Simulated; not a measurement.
## The 1T-PbSTe bilayer (AA) between two gates

How do the bands of the 1T-PbSTe bilayer (AA) follow a displacement field between two gates?

Program: an electronic-structure code. Level of theory: plane-wave DFT, PBE-D3(BJ), built-in PAW, in the first sound run; inputs show where later runs differ. Results are calculated unless marked as measured.

## Step 1: Set-up

The cell holds 6 atoms: 2 Te, 2 Pb and 2 S. Its edges and angles: a = 3.646 Å, b = 3.646 Å, c = 48.615 Å, α = 90.0°, β = 90.0°, γ = 120.0°. Regions: layer 1: 1T-PbSTe, 3 atoms (1 Te, 1 Pb and 1 S); layer 2: 1T-PbSTe, 3 atoms (1 Te, 1 Pb and 1 S). Vacuum lies along c.

Structure file:

```cif
data_structure
_symmetry_space_group_name_H-M 'P 1'
_symmetry_Int_Tables_number 1
_cell_length_a 3.6457
_cell_length_b 3.6457
_cell_length_c 48.6155
_cell_angle_alpha 90.000
_cell_angle_beta 90.000
_cell_angle_gamma 120.000
_cell_volume 559.58
loop_
_atom_site_label
_atom_site_type_symbol
_atom_site_fract_x
_atom_site_fract_y
_atom_site_fract_z
_atom_site_occupancy
Te1 Te 0.66667 0.33333 0.40933 1
Pb2 Pb 0.00000 0.00000 0.44458 1
S3 S 0.33333 0.66667 0.46760 1
Te4 Te 0.66667 0.33333 0.53240 1
Pb5 Pb 0.00000 0.00000 0.56764 1
S6 S 0.33333 0.66667 0.59067 1
```

## Step 2: Relaxation

The starting cell is a guess, so the in-plane lattice and the atoms are relaxed first, with the slab cut off from its images along the normal.

The input, input.yaml:

```yaml
crystal:
  lattice:
    - [3.645692, 0.0, 0.0]
    - [-1.822846, 3.1572618864, 0.0]
    - [0.0, 0.0, 48.615463082]
  atoms:
    - { symbol: Te, position: [0.6666666667, 0.3333333333, 0.4093347824] }
    - { symbol: Pb, position: [0.0, 0.0, 0.4445769103] }
    - { symbol: S, position: [0.3333333333, 0.6666666667, 0.4676029004] }
    - { symbol: Te, position: [0.6666666667, 0.3333333333, 0.5323970996] }
    - { symbol: Pb, position: [0.0, 0.0, 0.5676392276] }
    - { symbol: S, position: [0.3333333333, 0.6666666667, 0.5906652176] }
  periodic: [true, true, false]
kpoints:
  mp_grid: { grid: [12, 12, 1] }
hamiltonian:
  xc: pbe
  dispersion: d3bj
scf:
  occupations: { method: fermi_dirac, width: 0.05 }
  convergence: { dr2_threshold: 1.0e-09 }
relax:
  f_tol: 0.004
  max_steps: 90
  cell: {}
output:
  write_potential: true
  write_density: true
  volumetric_format: npy
```

Command:

```sh
> dft run input.yaml --threads 4 --pin off --max-ram 6144MiB --backend cpu --events-out ev --progress --plain --runs-dir out
```

Numbers of over 12 decimals in the logs are rounded to 6 here.

What it wrote:

```text
Warning: relax.cell: scf.convergence.dr2_threshold = 1e-9 eV is looser than the 1.69481159858e-10 eV advised for a relaxation that steers and ends on the stress (1e-10 eV for each atom of the cell: 6, times the square of relax.cell.stress_2d_tol = 0.05 N/m over 18.8 Å (the atoms' height at the walk's start and 5 Å past either face), 2.657e-2 GPa, over a crystal's default 0.05). What an SCF threshold leaves in a stress goes as its square root, and in the free energy as the threshold itself, and one threshold admits the most on a small cell: [figures from the program's tests cut] Set scf.convergence.dr2_threshold to 1.69481159858e-10 eV or tighter. [rest of the remark cut]
Engine: dft, x86_64-unknown-linux-gnu
Pseudopotentials: kind: paw
Pseudopotential: Te, paw, valence charge 16, recommended cutoff 420 eV (normal), Te.paw
Pseudopotential: Pb, paw, valence charge 14, recommended cutoff 420 eV (normal), Pb.paw
Pseudopotential: S, paw, valence charge 6, recommended cutoff 420 eV (normal), S.paw
Functional definition: PBE
  parameter kappa = 0.804
  parameter beta = 0.066725
  exchange = pbe_x(kappa = kappa, mu = beta*pi^2/3)
  correlation = pbe_c(beta = beta)
Crystal: 6 atoms, lattice volume = 559.584 Å³
Basis set: ecut = 420 eV, 10771 PW (Γ), exchange–correlation on 50×50×720 points (8 copies of the dense FFT grid, shifted against one another)
Bands: 44, of which v1, the nominal top of the filled ones, is band 36 counted from 1 (35 counted from 0)
Symmetry: 6 space group operations
Space group: P3m1 (ITA 156), of the structure as read, at distance tolerance 8.2e-5 Å
k-points: 19 of 144 (time reversal used)
Non-local potential: Te, projectors of the file, l = 0: 2, l = 1: 2, l = 2: 2, l = 3: 2
Non-local potential: Pb, projectors of the file, l = 0: 2, l = 1: 2, l = 2: 2, l = 3: 2
Non-local potential: S, projectors of the file, l = 0: 2, l = 1: 2, l = 2: 2
PAW form: soft (Blöchl's): semilocal exchange-correlation on the pseudo side does not see the compensation charge
PAW one-centre angular grid: Te, 590 points (default); XC on 64 Gauss nodes
PAW one-centre angular grid: Pb, 590 points (default); XC on 64 Gauss nodes
PAW one-centre angular grid: S, 110 points (default); XC on 64 Gauss nodes
Initial density: superposition of atomic densities (neutral atoms: chi_scale 0, normalization atom), corrected by the library's trained network
Initial wavefunctions: pseudopotential atomic-orbital guess
Functional: x = pbe(κ = 0.804, μ = 0.219515), c = pbe(β = 0.066725)
SCF iter   1: F=—  HF=-39572.678125 eV  |F-HF|=—  |Δ(HF+E_count)|=         —  Δρ=2.00e-3  dr2=8.59e-1  ethr=1.77e-3  ⟨swp⟩=20.9  Hψ=7440  notcnv=0  defer=14
preconditioner: auto → LDOS  [metal: Δε(μ)=0.049 eV  Ē_g=14.523 eV  σ=0.050 eV  W_gap=0.23  n_scr=28 (ndim 8)  ℏωp=11.3 eV  f_vac=0.739  D(μ)=2.46/eV (n_scr^D=12)  β→1.0]
SCF iter   2: F=—  HF=-39572.660991 eV  |F-HF|=—  |Δ(HF+E_count)|=   1.71e-2  Δρ=4.68e-4  dr2=5.54e-3  ethr=1.19e-3  ⟨swp⟩=3.1  Hψ=1109  notcnv=0  defer=29
SCF iter   3: F=—  HF=-39572.660057 eV  |F-HF|=—  |Δ(HF+E_count)|=   9.34e-4  Δρ=2.45e-4  dr2=7.89e-4  ethr=7.69e-6  ⟨swp⟩=4.2  Hψ=2322  notcnv=0  defer=30
SCF iter   4: F=—  HF=-39572.659982 eV  |F-HF|=—  |Δ(HF+E_count)|=   7.51e-5  Δρ=1.13e-4  dr2=1.73e-4  ethr=1.10e-6  ⟨swp⟩=2.9  Hψ=1708  notcnv=0  defer=30
SCF iter   5: F=—  HF=-39572.659944 eV  |F-HF|=—  |Δ(HF+E_count)|=   3.75e-5  Δρ=1.88e-5  dr2=4.62e-6  ethr=2.40e-7  ⟨swp⟩=3.1  Hψ=1768  notcnv=0  defer=30
SCF iter   6: F=—  HF=-39572.659966 eV  |F-HF|=—  |Δ(HF+E_count)|=   2.16e-5  Δρ=6.43e-6  dr2=9.28e-7  ethr=6.41e-9  ⟨swp⟩=3.6  Hψ=1839  notcnv=0  defer=30
SCF iter   7: F=—  HF=-39572.659966 eV  |F-HF|=—  |Δ(HF+E_count)|=   1.80e-7  Δρ=4.08e-6  dr2=1.45e-7  ethr=1.29e-9  ⟨swp⟩=2.8  Hψ=1558  notcnv=0  defer=30
SCF iter   8: F=—  HF=-39572.659966 eV  |F-HF|=—  |Δ(HF+E_count)|=   5.89e-9  Δρ=8.78e-7  dr2=9.74e-9  ethr=2.01e-10  ⟨swp⟩=3.2  Hψ=1912  notcnv=0  defer=30
SCF iter   9: F=—  HF=-39572.659966 eV  |F-HF|=—  |Δ(HF+E_count)|=   1.68e-8  Δρ=3.59e-7  dr2=1.66e-9  ethr=1.39e-12  ⟨swp⟩=14.1  Hψ=7563  notcnv=0
SCF iter  10: F=-39572.659966 eV  HF=-39572.659966 eV  |F-HF|=1.72e-9  |Δ(HF+E_count)|=   3.35e-9  Δρ=1.07e-7  dr2=5.80e-11  ethr=1.39e-12  ⟨swp⟩=11.2  Hψ=6261  notcnv=0
SCF 1 converged in 10 iterations: F = -39572.659966 eV  dr2 = 5.80e-11
  greatest PAW one-centre occupation: 0.998 electrons in one spin orbital (limit 2), on the Te atom at site 3 (counted from 0), in its partial waves of l = 2
relax step   1: F+E_penalty+E_count = -39572.65996605 eV  Δ(F+E_penalty+E_count) = +0.000e0 eV  max|allowed force component| = 6.019e0 eV/Å  Δτ_max = 0.0000 Å  P = +44.166 N/m  Ω = 559.584 Å³  fix = [c, alpha, beta]  reactions: c +0.000 N/m  (10 SCF iters, accepted)
Crystal: 6 atoms, lattice volume = 577.142 Å³
Basis set: ecut = 420 eV, 11335 PW (Γ), exchange–correlation on 50×50×720 points (8 copies of the dense FFT grid, shifted against one another)
Initial density: handed on by an earlier stage of this run
Initial wavefunctions: those handed on with the density
iter 1 solved again at ethr=4.45e-4 eV; its pass at ethr=3.10e-3 eV (dr2=3.21e-1 eV) is discarded
SCF iter   1: F=—  HF=-39576.449058 eV  |F-HF|=—  |Δ(HF+E_count)|=         —  Δρ=5.20e-3  dr2=3.18e-1  ethr=4.45e-4  ⟨swp⟩=3.7  Hψ=6579  notcnv=0
preconditioner: auto → LDOS  [metal: Δε(μ)=0.041 eV  Ē_g=13.889 eV  σ=0.050 eV  W_gap=0.20  n_scr=28 (ndim 8)  ℏωp=11.1 eV  f_vac=0.731  D(μ)=3.42/eV (n_scr^D=16)  β→1.0]
SCF iter   2: F=—  HF=-39576.415526 eV  |F-HF|=—  |Δ(HF+E_count)|=   3.35e-2  Δρ=2.41e-3  dr2=5.45e-2  ethr=4.42e-4  ⟨swp⟩=4.7  Hψ=1910  notcnv=0  defer=1
SCF iter   3: F=—  HF=-39576.404564 eV  |F-HF|=—  |Δ(HF+E_count)|=   1.10e-2  Δρ=9.19e-4  dr2=1.53e-2  ethr=7.57e-5  ⟨swp⟩=3.5  Hψ=1927  notcnv=0  defer=4
SCF iter   4: F=—  HF=-39576.402183 eV  |F-HF|=—  |Δ(HF+E_count)|=   2.38e-3  Δρ=2.86e-4  dr2=1.90e-3  ethr=2.13e-5  ⟨swp⟩=2.7  Hψ=1514  notcnv=0  defer=4
SCF iter   5: F=—  HF=-39576.401918 eV  |F-HF|=—  |Δ(HF+E_count)|=   2.65e-4  Δρ=6.77e-5  dr2=1.04e-4  ethr=2.64e-6  ⟨swp⟩=2.6  Hψ=1277  notcnv=0  defer=4
SCF iter   6: F=—  HF=-39576.401920 eV  |F-HF|=—  |Δ(HF+E_count)|=   2.16e-6  Δρ=1.87e-5  dr2=2.69e-6  ethr=1.44e-7  ⟨swp⟩=3.2  Hψ=1795  notcnv=0  defer=4
SCF iter   7: F=—  HF=-39576.401979 eV  |F-HF|=—  |Δ(HF+E_count)|=   5.94e-5  Δρ=6.28e-6  dr2=2.45e-7  ethr=3.74e-9  ⟨swp⟩=3.4  Hψ=2000  notcnv=0  defer=4
SCF iter   8: F=—  HF=-39576.401980 eV  |F-HF|=—  |Δ(HF+E_count)|=   2.64e-7  Δρ=2.59e-6  dr2=6.33e-8  ethr=3.40e-10  ⟨swp⟩=2.8  Hψ=1680  notcnv=0  defer=4
[...]
relax step   6: F+E_penalty+E_count = -39578.54141567 eV  Δ(F+E_penalty+E_count) = -1.472e-2 eV  max|allowed force component| = 1.710e-1 eV/Å  Δτ_max = 0.0851 Å  P = -0.610 N/m  Ω = 618.736 Å³  energy of the carried Pulay correction = -2.343e-3 eV  fix = [c, alpha, beta]  reactions: c -0.000 N/m  (11 SCF iters, accepted)
relax step   7: F+E_penalty+E_count = -39578.54784501 eV  Δ(F+E_penalty+E_count) = -6.429e-3 eV  max|allowed force component| = 1.115e-1 eV/Å  Δτ_max = 0.0794 Å  P = -0.569 N/m  Ω = 611.876 Å³  energy of the carried Pulay correction = -2.083e-3 eV  fix = [c, alpha, beta]  reactions: c -0.000 N/m  (9 SCF iters, accepted)
relax step   8: F+E_penalty+E_count = -39578.55283807 eV  Δ(F+E_penalty+E_count) = -4.993e-3 eV  max|allowed force component| = 1.024e-1 eV/Å  Δτ_max = 0.0340 Å  P = -0.180 N/m  Ω = 603.700 Å³  energy of the carried Pulay correction = -1.770e-3 eV  fix = [c, alpha, beta]  reactions: c -0.000 N/m  (9 SCF iters, accepted)
relax step   9: F+E_penalty+E_count = -39578.55362893 eV  Δ(F+E_penalty+E_count) = -7.909e-4 eV  max|allowed force component| = 3.049e-2 eV/Å  Δτ_max = 0.0122 Å  P = +0.046 N/m  Ω = 601.881 Å³  energy of the carried Pulay correction = -1.699e-3 eV  fix = [c, alpha, beta]  reactions: c +0.000 N/m  (8 SCF iters, accepted)
relax step  10: F+E_penalty+E_count = -39578.55371238 eV  Δ(F+E_penalty+E_count) = -8.345e-5 eV  max|allowed force component| = 1.861e-3 eV/Å  Δτ_max = 0.0055 Å  P = -0.011 N/m  Ω = 601.744 Å³  energy of the carried Pulay correction = -1.694e-3 eV  fix = [c, alpha, beta]  reactions: c -0.000 N/m  (8 SCF iters, accepted)
Basis set: ecut = 420 eV, 11815 PW (Γ), exchange–correlation on 54×54×720 points (8 copies of the dense FFT grid, shifted against one another)
Initial wavefunctions: pseudopotential atomic-orbital guess (no wavefunctions were taken with the density)
iter 1 solved again at ethr=1.37e-6 eV; its pass at ethr=3.10e-3 eV (dr2=9.86e-4 eV) is discarded
SCF iter   1: F=—  HF=-39578.551684 eV  |F-HF|=—  |Δ(HF+E_count)|=         —  Δρ=1.33e-4  dr2=4.23e-6  ethr=1.37e-6  ⟨swp⟩=5.7  Hψ=8960  notcnv=0
eigensolver tolerance schedule: the retry pair's looser diagonalisation over-reported the residual by 232.01 of it (diagonalisation noise at 0.11 of the residual, at the tolerance the schedule requests for it); recorded, not acted on — ethr = c·dr2/N_el stays at c = 1.0e-1
preconditioner: auto → LDOS  [metal: Δε(μ)=0.078 eV  Ē_g=12.624 eV  σ=0.050 eV  W_gap=0.37  n_scr=28 (ndim 8)  ℏωp=10.9 eV  f_vac=0.706  D(μ)=4.61/eV (n_scr^D=18)  β→1.0]
SCF iter   2: F=—  HF=-39578.555112 eV  |F-HF|=—  |Δ(HF+E_count)|=   3.43e-3  Δρ=1.32e-5  dr2=9.35e-7  ethr=5.88e-9  ⟨swp⟩=4.1  Hψ=2159  notcnv=0
SCF iter   3: F=—  HF=-39578.555101 eV  |F-HF|=—  |Δ(HF+E_count)|=   1.10e-5  Δρ=4.56e-6  dr2=6.93e-8  ethr=1.30e-9  ⟨swp⟩=2.6  Hψ=1809  notcnv=0
SCF iter   4: F=—  HF=-39578.555111 eV  |F-HF|=—  |Δ(HF+E_count)|=   9.81e-6  Δρ=7.82e-7  dr2=7.67e-9  ethr=9.63e-11  ⟨swp⟩=3.9  Hψ=2204  notcnv=0
SCF iter   5: F=—  HF=-39578.555111 eV  |F-HF|=—  |Δ(HF+E_count)|=   6.99e-7  Δρ=3.28e-7  dr2=1.46e-9  ethr=1.39e-12  ⟨swp⟩=18.1  Hψ=7621  notcnv=0
SCF iter   6: F=-39578.555111 eV  HF=-39578.555111 eV  |F-HF|=1.62e-8  |Δ(HF+E_count)|=   1.34e-8  Δρ=8.24e-8  dr2=1.18e-10  ethr=1.39e-12  ⟨swp⟩=9.9  Hψ=5028  notcnv=0
SCF 11 converged in 6 iterations: F = -39578.555111 eV  dr2 = 1.18e-10
relax step  11: F+E_penalty+E_count = -39578.55511150 eV  Δ(F+E_penalty+E_count) = -1.399e-3 eV  max|allowed force component| = 1.852e-3 eV/Å  Δτ_max = 0.0000 Å  P = -0.019 N/m  Ω = 601.744 Å³  fix = [c, alpha, beta]  reactions: c -0.000 N/m  stress off target by 1.90e-2 N/m on what of the cell is left free  SCF on the basis re-selected at this cell (its energy is not comparable with the rows above)  (6 SCF iters)
basis re-selected at this cell: Δ(F+E_penalty+E_count) = -1.399e-3 eV, ΔP = -0.008 N/m vs the last step (what re-selecting the basis moved, of the pressure what is left beyond the Pulay correction that the steps carried, after the strain that the cell walked since its last selection, with what the two solves' SCF thresholds leave and, on support functions, any second-order correction that the steps lacked; it is no measure of the basis error at this ecutwfc). The dense FFT grid was sized anew with the basis: this SCF ran on 27×27×360 points, the steps before it on 25×25×360, so part of this shift can come from that change (see relax.cell in the input reference). [rest of the remark cut]
WARN: The input density's exchange-correlation potential varies sharply where the density is thin. Do not read a vacuum level from v_tot or v_xc, or from such a field of the output density. On a cell that repeats whose density bears no net charge and no dipole along the vacuum's axis use v_es (v_loc + v_h of the components); under efield.dipole_correction with no amplitude use v_es + v_field, which holds any external [...]
SCF converged after 6 iterations
Free energy (F): -39578.555111 eV
Harris-Foulkes:  -39578.555111 eV  (|F-HF|=1.62e-8)
Internal energy: -39578.517951 eV  (E = F + TS)
E sigma→0 (E₀):  -39578.536531 eV
Entropy (-TS):   -0.037161 eV (-6.193 meV/atom)
Fermi energy:    -5.547462 eV
--- Per-component energies (eV) ---
  E_band       = -1634.379865
  E_kinetic    = 1148.744495
  E_local      = -307804.490030  (includes V_loc(G=0)·N_el)
  E_nonlocal   = 137.760746
  E_hartree    = 153484.236544
  E_xc         = -881.703189
  E_vxc        = -644.512835  (∫ρ·V_xc dr)
  E_paw        = -31337.135161  (= ΣΔE_a)
  E_vpaw       = -1440.357280  (= ΣTr[D̂ρ^β])
  E_aug_tail   = -0.000235  (compensation charges beyond the density's cutoff)
  E_ewald      = 145676.065521
  E_disp       = -1.996641  (pairwise vdW)
  E_smearing   = -0.037161  (= −TS)
  E_closure    = -0.000000  (closes the sum)
  Σ components = -39578.555111   (vs F -39578.555111, Δ=0.00e0)
--- Forces (eV/Å), atoms counted from 1 ---
  atom   1  Te     0.00000000    -0.00000000     0.00074436
  atom   2  Pb     0.00000000     0.00000000    -0.00014479
  atom   3  S      0.00000000    -0.00000000    -0.00185269
  atom   4  Te     0.00000000     0.00000000     0.00124081
  atom   5  Pb     0.00000000     0.00000000    -0.00150066
  atom   6  S     -0.00000000     0.00000000     0.00151060
  max |Σ_I F_I| component: 2.38e-6 eV/Å
--- 2D stress c σ (N/m, compression-positive) ---
       -0.018961       0.000000       0.000000
        0.000000      -0.018961       0.000000
        0.000000       0.000000      -0.000000
  P = ½ c Tr σ = -0.0190 N/m
--- Band table (eV; the first three rows and the last of 19) ---
  k-point 0: bands = [... 32 lower, -5.9412, -4.5847, -4.5847, -4.5800, -4.3273, -4.3273, -2.4230, -1.5829, ... 4 higher]
  k-point 1: bands = [... 32 lower, -5.9546, -5.0427, -4.9038, -4.6642, -4.4389, -4.3067, -2.1261, -1.7111, ... 4 higher]
  k-point 2: bands = [... 32 lower, -6.3410, -5.9785, -5.0803, -4.9161, -4.6710, -4.6548, -2.2279, -1.7995, ... 4 higher]
  k-point 18: bands = [... 32 lower, -8.0461, -7.4327, -6.9762, -6.6131, -5.9101, -5.7953, -3.0456, -2.9890, ... 4 higher]
  the weakly bound empty levels are not read free of the cell's end (no_gap_told)
--- Relaxed structure (10 steps of the walk, 10 accepted, 1 SCFs on fresh bases) ---
  F+E_penalty+E_count = -39578.55511150 eV   max|allowed force component| = 1.852e-3 eV/Å   (the final SCF, on the basis selected at the relaxed cell)
  cell:  # Å, volume = 601.7436 Å³
    - [3.780535, 4.990179927276725e-18, 0]
    - [-1.890267, 3.274039, 0]
    - [0, 0, 48.615463082]
  atoms:
    - { symbol: Te, position: [0.666667, 0.333333, 0.392145] }
    - { symbol: Pb, position: [-6.116351991770707e-18, 0, 0.440446] }
    - { symbol: S, position: [0.333333, 0.666667, 0.476252] }
    - { symbol: Te, position: [0.666667, 0.333333, 0.520292] }
    - { symbol: Pb, position: [1.1920771968438281e-17, 0, 0.575691] }
    - { symbol: S, position: [0.333333, 0.666667, 0.607391] }
```

The job ended after 91 s (4 threads of AMD EPYC 9R14 (Zen 4), shared host; peak memory 1.2 GiB; 5.9 min of CPU time).

Relaxation path:

```csv
step,energy less that of the first step (eV),largest force component (eV/Å),volume (Å³)
1,0.0000,6.0186,559.58
2,-3.7420,3.1210,577.14
3,-5.2188,1.2617,591.47
4,-5.7164,0.5986,611.52
5,-5.8667,0.1928,620.81
6,-5.8815,0.1710,618.74
7,-5.8879,0.1115,611.88
8,-5.8929,0.1024,603.70
9,-5.8937,0.0305,601.88
10,-5.8937,0.0019,601.74
11*,-5.8951,0.0019,601.74
```

Relaxation steps marked * repeat the geometry before them on a plane-wave basis chosen anew for their cell, so energy and pressure can jump there.

Forces are held to the 6 operations that the run works with; a distortion that breaks them can't arise in this run.

```csv
cell as run,before,after,change
a (Å),3.646,3.781,+3.7 %
b (Å),3.646,3.781,+3.7 %
```

The atoms that moved most (Å, along periodic axes as changes of fractional coordinates times the final cell, across vacuum about the mean position):

```csv
atom,dx,dy,dz,length
Te1,0.000,0.000,-0.836,0.836
S6,0.000,0.000,0.813,0.813
Te4,0.000,0.000,-0.589,0.589
S3,0.000,0.000,0.420,0.420
Pb5,0.000,0.000,0.391,0.391
Pb2,0.000,0.000,-0.201,0.201
```

Final coordinates:

```xyz
6
Lattice="3.7805 0.0000 0.0000 -1.8903 3.2740 0.0000 0.0000 0.0000 48.6155" Properties=species:S:1:pos:R:3
Te    1.8903    1.0913   19.0643
Pb    0.0000    0.0000   21.4125
S     0.0000    2.1827   23.1532
Te    1.8903    1.0913   25.2942
Pb    0.0000    0.0000   27.9875
S     0.0000    2.1827   29.5286
```

Numbers from this step:

```
energy at zero smearing : -39578.5365 eV
```

The lattice constant a goes from 3.646 to 3.781 Å.

(Continued in part 2 of 3.)

[Logs are printed without paths, hosts, clocks, repeated set-up lines and the standing remarks that a program may print on its own settings, such as how far it seeks lower states.]

[Hosts, paths, dates, database ids (printed as entryN), source tags and the programs' standing remarks are cut or masked in the printed files.]

[Maps of the electrostatic potential energy from the program leave out the sawtooth potential of an applied field or a dipole correction, so their vacuum need not be flat; planar profiles and work functions include it.]
